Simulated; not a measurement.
# From contact to tunnelling in a linear Bi chain

How fast does the current decay across a gap in a linear Bi chain?

Main program and level: unnamed code; DFT PBE, plane waves, PAW; relaxation of a chain's period, in the first sound run; inputs show where later runs differ.

## (1) The starting structure

The cell holds 1 atom: 1 Bi. Its edges and angles: a = 7.500 Å, b = 7.500 Å, c = 2.753 Å, α = 90.0°, β = 90.0°, γ = 90.0°. Vacuum lies along a and b. The structure's axis is c.

## (2) The relaxed wire

Band widths follow the bond lengths, so the chain is relaxed first. The atoms and the third cell vector are free; the box across stays fixed as vacuum. Moments are seeded so that a magnetic state can form if it lies lower. A Fermi-Dirac smearing is set since the result may be a metal. The pressure printed is a third of the stress's trace over the whole box, vacuum included; only the stress along the axis is relaxed.

Contents of input.yaml:

```yaml
crystal:
  lattice:
    - [7.5, 0.0, 0.0]
    - [0.0, 7.5, 0.0]
    - [0.0, 0.0, 2.7528]
  atoms:
    - { symbol: Bi, position: [0.5, 0.5, 0.0], spin: 0.5 }
magnetization:
  spin_polarized: true
kpoints:
  mp_grid: { grid: [1, 1, 30] }
scf:
  occupations: { method: fermi_dirac, width: 0.05 }
hamiltonian:
  xc: pbe
relax:
  cell: { fix: [a, b, alpha, beta, gamma] }
  max_steps: 60
```

The run is started by

```
dft run input.yaml --threads 4 --pin off --max-ram 8192MiB --backend cpu --events-out ev --progress --plain --runs-dir out
```

Numbers of over 12 decimals in the logs are rounded to 6 here.

Log:

```text
Engine: dft, x86_64-unknown-linux-gnu
Pseudopotentials: kind: paw
Pseudopotential: Bi, paw, valence charge 15, recommended cutoff 420 eV (normal), Bi.paw
Functional definition: PBE
  parameter kappa = 0.804
  parameter beta = 0.066725
  exchange = pbe_x(kappa = kappa, mu = beta*pi^2/3)
  correlation = pbe_c(beta = beta)
Crystal: 1 atoms, lattice volume = 154.845 Å³
Basis set: ecut = 420 eV, 3089 PW (Γ), exchange–correlation on 108×108×40 points (8 copies of the dense FFT grid, shifted against one another)
Bands: 12, of which v1, the nominal top of the filled ones, is band 8 counted from 1 (7 counted from 0)
Symmetry: 16 space group operations
Space group: P4/mmm (ITA 123), of the structure as read, at distance tolerance 5.4e-5 Å
Magnetic group: BNS 123.339 (UNI 999), of the structure as read, at distance tolerance 5.4e-5 Å
k-points: 16 of 30
Non-local potential: Bi, projectors of the file, l = 0: 2, l = 1: 2, l = 2: 2, l = 3: 2
PAW form: soft (Blöchl's): semilocal exchange-correlation on the pseudo side does not see the compensation charge
PAW one-centre angular grid: Bi, 590 points (default); XC on 64 Gauss nodes
Initial density: superposition of atomic densities (neutral atoms: chi_scale 0, normalization atom)
Starting moments: Σ|m| = 0.5 μB on 1 of 1 site
Initial wavefunctions: pseudopotential atomic-orbital guess
Functional: x = pbe(κ = 0.804, μ = 0.219515), c = pbe(β = 0.066725)
iter 1 solved again at ethr=5.56e-4 eV; its pass at ethr=3.10e-3 eV (dr2=8.34e-2 eV) is discarded
SCF iter   1: F=—  HF=-12395.342371 eV  |F-HF|=—  |Δ(HF+E_count)|=         —  Δρ=9.18e-3 (↑9.18e-3 ↓8.21e-3)  dr2=8.57e-2  dr2_m=9.76e-2  M=0.019 μB ∫|m|=0.021 μB  β_m=0.30  ethr=5.56e-4  ⟨swp⟩=1.3  Hψ=3253  notcnv=0
preconditioner: auto → none  [insulator: Δε(μ)=0.251 eV  Ē_g=7.186 eV  σ=0.050 eV  W_gap=0.85  n_scr=12 (ndim 8)  ℏωp=5.6 eV  f_vac=0.612  D(μ)=0.41/eV (n_scr^D=0)  ε∞_Penn≈1.6]
SCF iter   2: F=—  HF=-12395.333028 eV  |F-HF|=—  |Δ(HF+E_count)|=   9.34e-3  Δρ=6.39e-3 (↑6.39e-3 ↓5.73e-3)  dr2=3.07e-2  dr2_m=4.85e-2  M=0.012 μB ∫|m|=0.014 μB  β_m=0.30  ethr=5.56e-4  ⟨swp⟩=2.0  Hψ=476  notcnv=0
SCF iter   3: F=—  HF=-12395.328698 eV  |F-HF|=—  |Δ(HF+E_count)|=   4.33e-3  Δρ=4.17e-3 (↑4.17e-3 ↓4.09e-3)  dr2=5.67e-4  dr2_m=2.41e-2  M=0.008 μB ∫|m|=0.010 μB  β_m=0.30  ethr=2.05e-4  ⟨swp⟩=2.7  Hψ=645  notcnv=0
SCF iter   4: F=—  HF=-12395.332357 eV  |F-HF|=—  |Δ(HF+E_count)|=   3.66e-3  Δρ=2.93e-3 (↑2.89e-3 ↓2.93e-3)  dr2=9.00e-5  dr2_m=1.20e-2  M=0.006 μB ∫|m|=0.007 μB  β_m=0.30  ethr=3.78e-6  ⟨swp⟩=2.4  Hψ=627  notcnv=0
SCF iter   5: F=—  HF=-12395.334176 eV  |F-HF|=—  |Δ(HF+E_count)|=   1.82e-3  Δρ=2.07e-3 (↑2.02e-3 ↓2.07e-3)  dr2=7.72e-6  dr2_m=5.95e-3  M=0.004 μB ∫|m|=0.005 μB  β_m=0.30  ethr=6.00e-7  ⟨swp⟩=2.2  Hψ=571  notcnv=0
SCF iter   6: F=—  HF=-12395.335068 eV  |F-HF|=—  |Δ(HF+E_count)|=   8.92e-4  Δρ=1.44e-3 (↑1.44e-3 ↓1.44e-3)  dr2=2.31e-7  dr2_m=2.95e-3  M=0.003 μB ∫|m|=0.004 μB  β_m=0.30  ethr=5.15e-8  ⟨swp⟩=2.8  Hψ=673  notcnv=0
SCF iter   7: F=—  HF=-12395.335515 eV  |F-HF|=—  |Δ(HF+E_count)|=   4.47e-4  Δρ=1.02e-3 (↑1.02e-3 ↓1.01e-3)  dr2=5.28e-8  dr2_m=1.46e-3  M=0.002 μB ∫|m|=0.003 μB  β_m=0.30  ethr=1.54e-9  ⟨swp⟩=3.2  Hψ=712  notcnv=0
Mixer restart at iter 7: flushing history
spin-set hold released at iteration 7 (site moments contracting): the magnetisation degrees of freedom join the quasi-Newton model from the next iteration; the mixer history was flushed
SCF iter   8: F=—  HF=-12395.335740 eV  |F-HF|=—  |Δ(HF+E_count)|=   2.25e-4  Δρ=7.16e-4 (↑7.16e-4 ↓7.15e-4)  dr2=2.39e-8  dr2_m=7.27e-4  M=0.002 μB ∫|m|=0.002 μB  β_m=0.65  ethr=3.52e-10  ⟨swp⟩=3.5  Hψ=741  notcnv=0
SCF iter   9: F=—  HF=-12395.335968 eV  |F-HF|=—  |Δ(HF+E_count)|=   2.28e-4  Δρ=7.86e-6 (↑7.86e-6 ↓7.85e-6)  dr2=6.54e-10  dr2_m=8.75e-8  M=0.000 μB ∫|m|=0.000 μB  β_m=0.82  ethr=1.60e-10  ⟨swp⟩=4.8  Hψ=981  notcnv=0
SCF iter  10: F=—  HF=-12395.335982 eV  |F-HF|=—  |Δ(HF+E_count)|=   1.35e-5  Δρ=2.45e-6 (↑2.45e-6 ↓2.28e-6)  dr2=1.32e-10  dr2_m=7.90e-9  M=0.000 μB ∫|m|=0.000 μB  β_m=0.91  ethr=4.36e-12  ⟨swp⟩=4.7  Hψ=1116  notcnv=0
SCF iter  11: F=—  HF=-12395.335982 eV  |F-HF|=—  |Δ(HF+E_count)|=   1.63e-8  Δρ=2.54e-7 (↑2.06e-7 ↓2.54e-7)  dr2=2.60e-10  dr2_m=1.90e-11  M=0.000 μB ∫|m|=0.000 μB  β_m=0.81  ethr=1.00e-12  ⟨swp⟩=4.0  Hψ=1051  notcnv=0
SCF iter  12: F=-12395.335982 eV  HF=-12395.335982 eV  |F-HF|=3.64e-12  |Δ(HF+E_count)|=  1.36e-10  Δρ=6.51e-8 (↑6.51e-8 ↓6.28e-8)  dr2=1.13e-11  dr2_m=4.14e-12  M=0.000 μB ∫|m|=0.000 μB  ethr=1.00e-12  ⟨swp⟩=2.8  Hψ=792  notcnv=0
WARN: the starting moments were not kept: the SCF closed with an absolute magnetisation of 1.7e-6 μB, where they sum to 0.5 μB in size (1 site). That is at most 0.1 of that sum. Measured as dr2_m measures the in/out step, that magnetisation stands 3.0e-13 eV from none, at or under the dr2_threshold of 1.0e-7 eV: it is no larger than a step whose dr2_m would equal this threshold. The system may hold no moment; this SC [...]
SCF 1 converged in 12 iterations: F = -12395.335982 eV  dr2 = 1.13e-11
  greatest PAW one-centre occupation: 0.987 electrons in one spin orbital (limit 2), on the Bi atom at site 0 (counted from 0), in its partial waves of l = 2
relax step   1: F+E_penalty+E_count = -12395.33598190 eV  Δ(F+E_penalty+E_count) = +0.000e0 eV  max|allowed force component| = 0.000e0 eV/Å  Δτ_max = 0.0000 Å  P = +1.146 GPa  Ω = 154.845 Å³  fix = [a, b, alpha, beta, gamma]  reactions: a +0.269, b +0.269 GPa  (12 SCF iters, dr2 threshold 1.00e-7 eV, accepted)
Crystal: 1 atoms, lattice volume = 162.394 Å³
Basis set: ecut = 420 eV, 3185 PW (Γ), exchange–correlation on 108×108×40 points (8 copies of the dense FFT grid, shifted against one another)
Initial density: handed on by an earlier stage of this run
Starting moments: Σ|m| = 0.5 μB on 1 of 1 site; this step starts from the density that it was given
Initial wavefunctions: those handed on with the density
iter 1 solved again at ethr=4.00e-5 eV; its pass at ethr=3.10e-3 eV (dr2=6.00e-3 eV) is discarded
SCF iter   1: F=—  HF=-12395.382327 eV  |F-HF|=—  |Δ(HF+E_count)|=         —  Δρ=8.30e-4 (↑6.20e-4 ↓8.30e-4)  dr2=6.15e-3  dr2_m=1.64e-4  M=-0.003 μB ∫|m|=0.004 μB  β_m=0.30  ethr=4.00e-5  ⟨swp⟩=2.1  Hψ=3436  notcnv=0
preconditioner: auto → none  [insulator: Δε(μ)=0.259 eV  Ē_g=6.752 eV  σ=0.050 eV  W_gap=0.86  n_scr=12 (ndim 8)  ℏωp=5.4 eV  f_vac=0.631  D(μ)=0.58/eV (n_scr^D=0)  ε∞_Penn≈1.6]
[...]
iter 4 did not close the SCF: its close was put off for a magnetic moment that had not settled (scf_convergence_deferred on its scf_iter line)
SCF iter   4: F=-12395.383115 eV  HF=-12395.383115 eV  |F-HF|=1.62e-9  |Δ(HF+E_count)|=   1.38e-7  Δρ=1.59e-6 (↑1.59e-6 ↓1.31e-6)  dr2=6.49e-9  dr2_m=2.48e-9  M=0.000 μB ∫|m|=0.000 μB  β_m=0.63  ethr=5.01e-10  ⟨swp⟩=2.9  Hψ=1376  notcnv=0
iter 5 did not close the SCF: its close was put off for a magnetic moment that had not settled (scf_convergence_deferred on its scf_iter line)
SCF iter   5: F=-12395.383115 eV  HF=-12395.383115 eV  |F-HF|=6.28e-10  |Δ(HF+E_count)|=   1.07e-9  Δρ=6.68e-7 (↑6.68e-7 ↓5.04e-7)  dr2=1.89e-10  dr2_m=4.66e-10  M=0.000 μB ∫|m|=0.000 μB  β_m=0.81  ethr=4.32e-11  ⟨swp⟩=1.8  Hψ=1175  notcnv=0
SCF iter   6: F=-12395.383115 eV  HF=-12395.383115 eV  |F-HF|=7.28e-12  |Δ(HF+E_count)|=  8.13e-10  Δρ=8.39e-8 (↑5.66e-8 ↓8.39e-8)  dr2=6.42e-12  dr2_m=6.04e-12  M=0.000 μB ∫|m|=0.000 μB  ethr=1.26e-12  ⟨swp⟩=1.0  Hψ=1136  notcnv=0
the starting moments were not kept: the SCF closed with an absolute magnetisation of 1.4e-6 μB, where they sum to 0.5 μB in size (1 site). That is at most 0.1 of that sum. Measured as dr2_m measures the in/out step, that magnetisation stands 3.6e-13 eV from none, at or under the dr2_threshold of 1.0e-7 eV: it is no larger than a step whose dr2_m would equal this threshold.
SCF 3 converged in 6 iterations: F = -12395.383115 eV  dr2 = 6.42e-12
relax step   3: F+E_penalty+E_count = -12395.38311480 eV  Δ(F+E_penalty+E_count) = -3.121e-3 eV  max|allowed force component| = 0.000e0 eV/Å  Δτ_max = 0.0000 Å  P = +0.114 GPa  Ω = 161.147 Å³  energy of the carried Pulay correction = -3.516e-4 eV  fix = [a, b, alpha, beta, gamma]  reactions: a +0.270, b +0.270 GPa  (6 SCF iters, dr2 threshold 1.00e-7 eV, accepted)
[...]
relax step   4: F+E_penalty+E_count = -12395.38349512 eV  Δ(F+E_penalty+E_count) = -3.803e-4 eV  max|allowed force component| = 0.000e0 eV/Å  Δτ_max = 0.0000 Å  P = +0.179 GPa  Ω = 160.598 Å³  energy of the carried Pulay correction = -3.213e-4 eV  fix = [a, b, alpha, beta, gamma]  reactions: a +0.270, b +0.270 GPa  (6 SCF iters, dr2 threshold 9.75e-8 eV, accepted)
Initial wavefunctions: pseudopotential atomic-orbital guess (no wavefunctions were taken with the density)
iter 1 solved again at ethr=1.87e-7 eV; its pass at ethr=3.10e-3 eV (dr2=2.80e-5 eV) is discarded
SCF iter   1: F=—  HF=-12395.381715 eV  |F-HF|=—  |Δ(HF+E_count)|=         —  Δρ=7.64e-5 (↑7.64e-5 ↓7.64e-5)  dr2=1.01e-6  dr2_m=9.52e-13  M=-0.000 μB ∫|m|=0.000 μB  β_m=0.30  ethr=1.87e-7  ⟨swp⟩=3.9  Hψ=3884  notcnv=0
preconditioner: auto → none  [insulator: Δε(μ)=0.321 eV  Ē_g=6.855 eV  σ=0.050 eV  W_gap=0.92  n_scr=12 (ndim 8)  ℏωp=5.5 eV  f_vac=0.628  D(μ)=0.43/eV (n_scr^D=0)  ε∞_Penn≈1.6]
SCF iter   2: F=—  HF=-12395.382744 eV  |F-HF|=—  |Δ(HF+E_count)|=   1.03e-3  Δρ=5.34e-5 (↑5.34e-5 ↓5.34e-5)  dr2=4.72e-7  dr2_m=3.91e-13  M=0.000 μB ∫|m|=0.000 μB  β_m=0.61  ethr=6.73e-9  ⟨swp⟩=2.1  Hψ=476  notcnv=0
SCF iter   3: F=—  HF=-12395.383752 eV  |F-HF|=—  |Δ(HF+E_count)|=   1.01e-3  Δρ=3.05e-6 (↑3.05e-6 ↓3.05e-6)  dr2=8.93e-9  dr2_m=5.73e-14  M=0.000 μB ∫|m|=0.000 μB  β_m=0.60  ethr=3.15e-9  ⟨swp⟩=2.6  Hψ=586  notcnv=0
SCF iter   4: F=—  HF=-12395.383752 eV  |F-HF|=—  |Δ(HF+E_count)|=   9.50e-8  Δρ=6.01e-7 (↑6.01e-7 ↓6.00e-7)  dr2=1.05e-9  dr2_m=3.89e-14  M=0.000 μB ∫|m|=0.000 μB  β_m=0.71  ethr=5.95e-11  ⟨swp⟩=2.6  Hψ=514  notcnv=0
SCF iter   5: F=—  HF=-12395.383753 eV  |F-HF|=—  |Δ(HF+E_count)|=   9.18e-7  Δρ=9.80e-8 (↑9.73e-8 ↓9.80e-8)  dr2=1.56e-10  dr2_m=2.66e-15  M=0.000 μB ∫|m|=0.000 μB  β_m=0.68  ethr=7.02e-12  ⟨swp⟩=3.1  Hψ=649  notcnv=0
SCF iter   6: F=—  HF=-12395.383733 eV  |F-HF|=—  |Δ(HF+E_count)|=   2.04e-5  Δρ=1.73e-7 (↑1.73e-7 ↓1.73e-7)  dr2=1.60e-10  dr2_m=2.64e-16  M=0.000 μB ∫|m|=0.000 μB  β_m=0.68  ethr=1.04e-12  ⟨swp⟩=4.0  Hψ=768  notcnv=0
SCF iter   7: F=—  HF=-12395.383733 eV  |F-HF|=—  |Δ(HF+E_count)|=  2.11e-10  Δρ=1.61e-7 (↑1.61e-7 ↓1.61e-7)  dr2=1.36e-10  dr2_m=1.98e-16  M=0.000 μB ∫|m|=0.000 μB  β_m=0.84  ethr=1.04e-12  ⟨swp⟩=1.0  Hψ=384  notcnv=0
SCF iter   8: F=-12395.383733 eV  HF=-12395.383733 eV  |F-HF|=9.09e-12  |Δ(HF+E_count)|=   1.36e-9  Δρ=1.57e-8 (↑1.57e-8 ↓1.56e-8)  dr2=1.10e-12  dr2_m=1.93e-17  M=-0.000 μB ∫|m|=0.000 μB  ethr=1.00e-12  ⟨swp⟩=4.2  Hψ=1670  notcnv=0
the starting moments were not kept: the SCF closed with an absolute magnetisation of 6.8e-10 μB, where they sum to 0.5 μB in size (1 site). That is at most 0.1 of that sum. Measured as dr2_m measures the in/out step, that magnetisation stands 1.0e-19 eV from none, at or under the dr2_threshold of 1.0e-11 eV: it is no larger than a step whose dr2_m would equal this threshold.
SCF 5 converged in 8 iterations: F = -12395.383733 eV  dr2 = 1.10e-12
relax step   5: F+E_penalty+E_count = -12395.38373283 eV  Δ(F+E_penalty+E_count) = -2.377e-4 eV  max|allowed force component| = 0.000e0 eV/Å  Δτ_max = 0.0000 Å  P = +0.177 GPa  Ω = 160.598 Å³  fix = [a, b, alpha, beta, gamma]  reactions: a +0.269, b +0.269 GPa  stress off target by 8.52e-3 GPa on what of the cell is left free  SCF on the basis re-selected at this cell (its energy is not comparable with the rows above)  (8 SCF iters)
basis re-selected at this cell: Δ(F+E_penalty+E_count) = -2.377e-4 eV, ΔP = -0.002 GPa vs the last step (what re-selecting the basis moved, of the pressure what is left beyond the Pulay correction that the steps carried, after the strain that the cell walked since its last selection, with what the two solves' SCF thresholds leave and, on support functions, any second-order correction that the steps lacked; it is no measure of the basis error at this ecutwfc). This SCF's stress stands 8.52e-3 GPa from its target on what of the cell is left free (relax.cell.stress_tol is 5.00e-2 GPa) and its largest allowed force component is 0.00e0 eV/Å (relax.f_tol is 1.00e-2 eV/Å): [rest of the remark cut]
SCF converged after 8 iterations
Magnetization: -0.0000 μB (7.5000 up, 7.5000 down)
Absolute magnetization: 0.0000 μB (∫|ρ↑−ρ↓|, with the PAW one-centre terms)
Spin contamination: 0.0000 ħ² per cell (⟨S²⟩ above its minimum at these occupations)
Per-site moments (μB) at R_I (Å): [(-1.6063036729943864e-10, 1.177718)]
Free energy (F): -12395.383733 eV
Harris-Foulkes:  -12395.383733 eV  (|F-HF|=9.09e-12)
Internal energy: -12395.378856 eV  (E = F + TS)
E sigma→0 (E₀):  -12395.381294 eV
Entropy (-TS):   -0.004877 eV (-4.877 meV/atom)
Fermi energy:    -1.397229 eV
--- Per-component energies (eV) ---
  E_band       = -271.893790
  E_kinetic    = 301.665413
  E_local      = -3136.486227  (includes V_loc(G=0)·N_el)
  E_nonlocal   = 559.235234
  E_hartree    = 1216.003520
  E_xc         = -149.750123
  E_vxc        = -142.135386  (∫ρ·V_xc dr)
  E_paw        = -10663.293256  (= ΣΔE_a)
  E_vpaw       = -286.179394  (= ΣTr[D̂ρ^β])
  E_aug_tail   = -0.000437  (compensation charges beyond the density's cutoff)
  E_ewald      = -522.752979
  E_smearing   = -0.004877  (= −TS)
  E_closure    = 0.000000  (closes the sum)
  Σ components = -12395.383733   (vs F -12395.383733, Δ=0.00e0)
--- Forces (eV/Å), atoms counted from 1 ---
  atom   1  Bi     0.00000000    -0.00000000     0.00000000
  max |Σ_I F_I| component: 1.39e-28 eV/Å
--- Stress (GPa, compression-positive) ---
        0.269472       0.000000       0.000000
        0.000000       0.269472       0.000000
        0.000000       0.000000      -0.008515
  P = ⅓ Tr σ = 0.1768 GPa (1.768 kbar)
--- Relaxed structure (4 steps of the walk, 4 accepted, 1 SCFs on fresh bases) ---
  F+E_penalty+E_count = -12395.38373283 eV   max|allowed force component| = 0.000e0 eV/Å   (the final SCF, on the basis selected at the relaxed cell)
  cell:  # Å, volume = 160.5979 Å³
    - [7.5, 0.0, 0.0]
    - [0.0, 7.5, 0.0]
    - [0.0, 0.0, 2.855074]
  atoms:
    - { symbol: Bi, position: [0.5, 0.5, 0.0] }
```

The job ended after 5.2 s (4 threads of Intel Xeon Platinum 8488C (Sapphire Rapids), shared host; peak memory 0.46 GiB; 16 s of CPU time).

Step by step:

| step | energy less that of the first step (eV) | largest force component (eV/Å) | pressure (GPa) | volume (Å³) |
| --- | --- | --- | --- | --- |
| 1 | 0.0000 | 0.0000 | 1.15 | 154.84 |
| 2 | -0.0440 | 0.0000 | -0.01 | 162.39 |
| 3 | -0.0471 | 0.0000 | 0.11 | 161.15 |
| 4 | -0.0475 | 0.0000 | 0.18 | 160.60 |
| 5* | -0.0478 | 0.0000 | 0.18 | 160.60 |

Relaxation steps marked * repeat the geometry before them on a plane-wave basis chosen anew for their cell, so energy and pressure can jump there.

| cell as run | before | after | change |
| --- | --- | --- | --- |
| c (Å) | 2.753 | 2.855 | +3.7 % |

The relaxed structure:

```xyz
1
Lattice="7.5000 0.0000 0.0000 0.0000 7.5000 0.0000 0.0000 0.0000 2.8551" Properties=species:S:1:pos:R:3
Bi    3.7500    3.7500    0.0000
```

Numbers from this step:

- energy at zero smearing: -12395.3813 eV
- cell length along the wire: 2.855 Å

The cell's length comes to 2.855 Å with no moment.

(Part 1 of 4 ends here.)

[Logs are printed without paths, hosts, clocks, repeated set-up lines and the standing remarks that a program may print on its own settings, such as how far it seeks lower states.]

[Hosts, paths, dates, database ids (printed as entryN), source tags and the programs' standing remarks are cut or masked in the printed files.]
